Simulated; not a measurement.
# Transmission past a defect: armchair BN nanoribbon (N = 5, H edges), Al in place of one B, part 2 of 4

What does the defect do to the conductance?

DFT PBE, plane waves, PAW; relaxation of a wire's period (the session's first sound run).

So far. Step 2 (The relaxed wire): The cell's length comes to 4.390 Å with spin left out.

**3. The perfect wire**

This step: DFT PBE, plane waves, PAW; channels and complex bands of a perfect wire.

At the relaxed period the Bloch states of the perfect wire are found at each energy: those that move forward count the open channels, and those that decay describe how a disturbance dies away inside the wire itself. An energy step of 0.035 eV is under the 0.039 eV that the program asks for its thermal average at 300 K.

Contents of input.yaml:

```yaml
crystal:
  lattice:
    - [14.015, 0.0, 0.0]
    - [0.0, 7.0, 0.0]
    - [0.0, 0.0, 4.3904771899]
  atoms:
    - { symbol: B, position: [0.321700862, 0.5, 0.003508625] }
    - { symbol: B, position: [0.5, 0.5, 0.001376469] }
    - { symbol: B, position: [0.678299138, 0.5, 0.003508625] }
    - { symbol: "N", position: [0.324008076, 0.5, 0.326189932] }
    - { symbol: "N", position: [0.5, 0.5, 0.333855054] }
    - { symbol: "N", position: [0.675991924, 0.5, 0.326189932] }
    - { symbol: H, position: [0.261133892, 0.5, 0.440650742] }
    - { symbol: H, position: [0.738866108, 0.5, 0.440650742] }
    - { symbol: B, position: [0.410654166, 0.5, 0.501568874] }
    - { symbol: B, position: [0.589345834, 0.5, 0.501568874] }
    - { symbol: "N", position: [0.410131338, 0.5, 0.834105363] }
    - { symbol: "N", position: [0.589868662, 0.5, 0.834105363] }
    - { symbol: H, position: [0.245255947, 0.5, 0.87808484] }
    - { symbol: H, position: [0.754744053, 0.5, 0.87808484] }
kpoints:
  mp_grid: { grid: [1, 1, 19] }
scf:
  occupations: { method: fermi_dirac, width: 0.05 }
hamiltonian:
  xc: pbe
output:
  transmission:
    e_range: [-1.26, 1.26]
    de: 0.035
    kmesh: [1, 1]
    reduced_basis: true
    leads: [[0, 0]]
basis:
  ecutwfc: "350 eV"
```

On the command line:

```bash
$ dft run input.yaml --threads 4 --pin off --max-ram 16384MiB --backend cpu --events-out ev --progress --plain --runs-dir out
```

Numbers of over 12 decimals in the logs are rounded to 6 here.

The log of the run:

```text
Warning: basis.ecutwfc = 350 eV is below the records' recommended 420 eV, and the density's cutoff is lower with it unless basis.ecutrho_ratio is high enough to keep the records' density cutoff: compare with a run at a higher cutoff
[...]
Crystal: 14 atoms, lattice volume = 430.728 Å³
Basis set: ecut = 350 eV, 6443 PW (Γ)
Bands: 36, of which v1, the nominal top of the filled ones, is band 22 counted from 1 (21 counted from 0)
Symmetry: 4 space group operations
[...]
k-points: 10 of 19 (time reversal used)
[...]
SCF iter   1: F=—  HF=-2774.233778 eV  |F-HF|=—  |Δ(HF+E_count)|=         —  Δρ=2.78e-3  dr2=1.81e-2  ethr=1.77e-3  ⟨swp⟩=8.5  Hψ=2087  notcnv=0  defer=17
[...]
SCF iter   7: F=-2774.242699 eV  HF=-2774.242699 eV  |F-HF|=2.09e-8  |Δ(HF+E_count)|=   7.55e-8  Δρ=2.72e-6  dr2=1.96e-8  ethr=2.27e-10  ⟨swp⟩=13.3  Hψ=2073  notcnv=0
SCF 1 converged in 7 iterations: F = -2774.242699 eV  dr2 = 1.96e-8
[...]
transmission: 5 of 30 steps passed
transmission: 10 of 30 steps passed
[...]
transmission: 30 of 30 steps passed
Second SCF, for the conductance: iteration 1, dr2 2.347e-8 eV
Second SCF, for the conductance: iteration 2, dr2 9.610e-9 eV
Second SCF, for the conductance: iteration 3, dr2 1.980e-9 eV
transmission: 5 of 30 steps passed
transmission: 10 of 30 steps passed
[...]
transmission: 30 of 30 steps passed
SCF converged after 7 iterations
Free energy (F): -2774.242699 eV
[...]
Internal energy: -2774.242699 eV  (E = F + TS)
E sigma→0 (E₀):  -2774.242699 eV
Fermi energy:    -1.227914 eV
[...]
--- Band table (eV; the first three rows and the last of 10) ---
  k-point 0: bands = [... 18 lower, -4.8144, -4.5962, -3.9388, -3.4407, 0.9965, 1.2703, 1.2839, 1.7379, ... 10 higher]
  k-point 1: bands = [... 18 lower, -4.8394, -4.5919, -3.9949, -3.4746, 1.0183, 1.2882, 1.3489, 1.7592, ... 10 higher]
  k-point 2: bands = [... 18 lower, -4.9112, -4.5802, -4.1544, -3.5722, 1.0826, 1.3424, 1.5270, 1.8227, ... 10 higher]
  k-point 9: bands = [... 18 lower, -5.8323, -5.4894, -5.1160, -4.3837, 1.2584, 2.2677, 2.6369, 2.9182, ... 10 higher]
--- Transmission ---
  basis      : 719 plane waves across, 5 finite elements along
  points     : 1, standing for a mesh of 1 x 1
  filling    : by a second SCF (3 iterations) under fermi_dirac of width 0.025852 eV on a mesh of 1 x 1 x 19, whose Fermi level is -1.224922 eV
  energies   : 73 from -1.260000 to 1.260000 eV about the Fermi level, 0.035000 eV apart; the leads are filled to 0.000000 eV, and channels, transmission and decay are at 0.000000 eV
  crystal 0  : N5H4B5, at the sites [0, 0], period 4.3905 Å: whole cells are its period
    offset         : up to 0.0000 Å between an atom of the period and one for which it stands
    channels       : 0.000000e0 a spin
    conductance    : none, crystal 0 has no channel at the energies, or these end too early or step too widely for 300 K: set another output.transmission.e_range or a lower de, or, where they end at an eighth of basis.ecutwfc, a higher one
    slowest decay  : 0.3321 /Å at (0.0000, 0.0000)
```

Elapsed: 5.9 min, on 4 threads of Arm Neoverse V1, shared host; peak memory 3.8 GiB; 21 min of CPU time.

This step gave:

* channels at the energy nearest the Fermi level, one spin: 0
* slowest decay in the lead at the energy nearest the Fermi level: 0.3321 Å⁻¹
* band gap: 4.437 eV

The open channels of the lead, one spin stays at 0 for energy from -1.26 to 1.26 eV.

The slowest values at each energy, most degenerate partners merged, listed up to 1.5 1/Å. The Im kz of the slowest decaying states by energy, zero at the Fermi level:

| energy (eV) | decay 1 (Å⁻¹) | decay 2 (Å⁻¹) | decay 3 (Å⁻¹) | decay 4 (Å⁻¹) |
| --- | --- | --- | --- | --- |
| -1.26 | 0.306 | 0.358 | 0.518 | 0.545 |
| -1.16 | 0.311 | 0.372 | 0.522 | 0.551 |
| -1.05 | 0.316 | 0.385 | 0.525 | 0.557 |
| -0.94 | 0.320 | 0.397 | 0.529 | 0.562 |
| -0.84 | 0.324 | 0.407 | 0.532 | 0.567 |
| -0.77 | 0.326 | 0.414 | 0.533 | 0.570 |
| -0.67 | 0.328 | 0.422 | 0.536 | 0.574 |
| -0.56 | 0.330 | 0.430 | 0.538 | 0.578 |
| -0.46 | 0.332 | 0.437 | 0.540 | 0.581 |
| -0.35 | 0.333 | 0.444 | 0.542 | 0.585 |
| -0.24 | 0.333 | 0.449 | 0.544 | 0.585 |
| -0.14 | 0.333 | 0.454 | 0.545 | 0.585 |
| -0.04 | 0.332 | 0.457 | 0.546 | 0.585 |
| 0.00 | 0.332 | 0.459 | 0.546 | 0.585 |
| 0.04 | 0.332 | 0.460 | 0.547 | 0.585 |
| 0.14 | 0.330 | 0.462 | 0.547 | 0.585 |
| 0.24 | 0.328 | 0.464 | 0.547 | 0.585 |
| 0.35 | 0.326 | 0.464 | 0.547 | 0.584 |
| 0.46 | 0.323 | 0.464 | 0.547 | 0.575 |
| 0.56 | 0.319 | 0.463 | 0.547 | 0.566 |
| 0.67 | 0.315 | 0.461 | 0.546 | 0.555 |
| 0.77 | 0.311 | 0.457 | 0.545 | 0.545 |
| 0.84 | 0.307 | 0.454 | 0.537 | 0.544 |
| 0.94 | 0.302 | 0.448 | 0.525 | 0.543 |
| 1.05 | 0.295 | 0.440 | 0.511 | 0.541 |
| 1.16 | 0.288 | 0.431 | 0.497 | 0.539 |
| 1.26 | 0.281 | 0.419 | 0.482 | 0.537 |

By hand: a barrier of this wire, of length L, would pass T ∝ exp(−2κL) at this energy; with κ = 0.332 Å⁻¹ one decade takes ln 10 / (2κ) = 3.47 Å.

At the computed energy nearest the Fermi level there are 0 channels a spin; the gap is 4.44 eV.

(Continued in part 3 of 4.)

[Logs are printed without paths, hosts, clocks, repeated set-up lines and the standing remarks that a program may print on its own settings, such as how far it seeks lower states.]

[Hosts, paths, dates, database ids (printed as entryN), source tags and the programs' standing remarks are cut or masked in the printed files.]
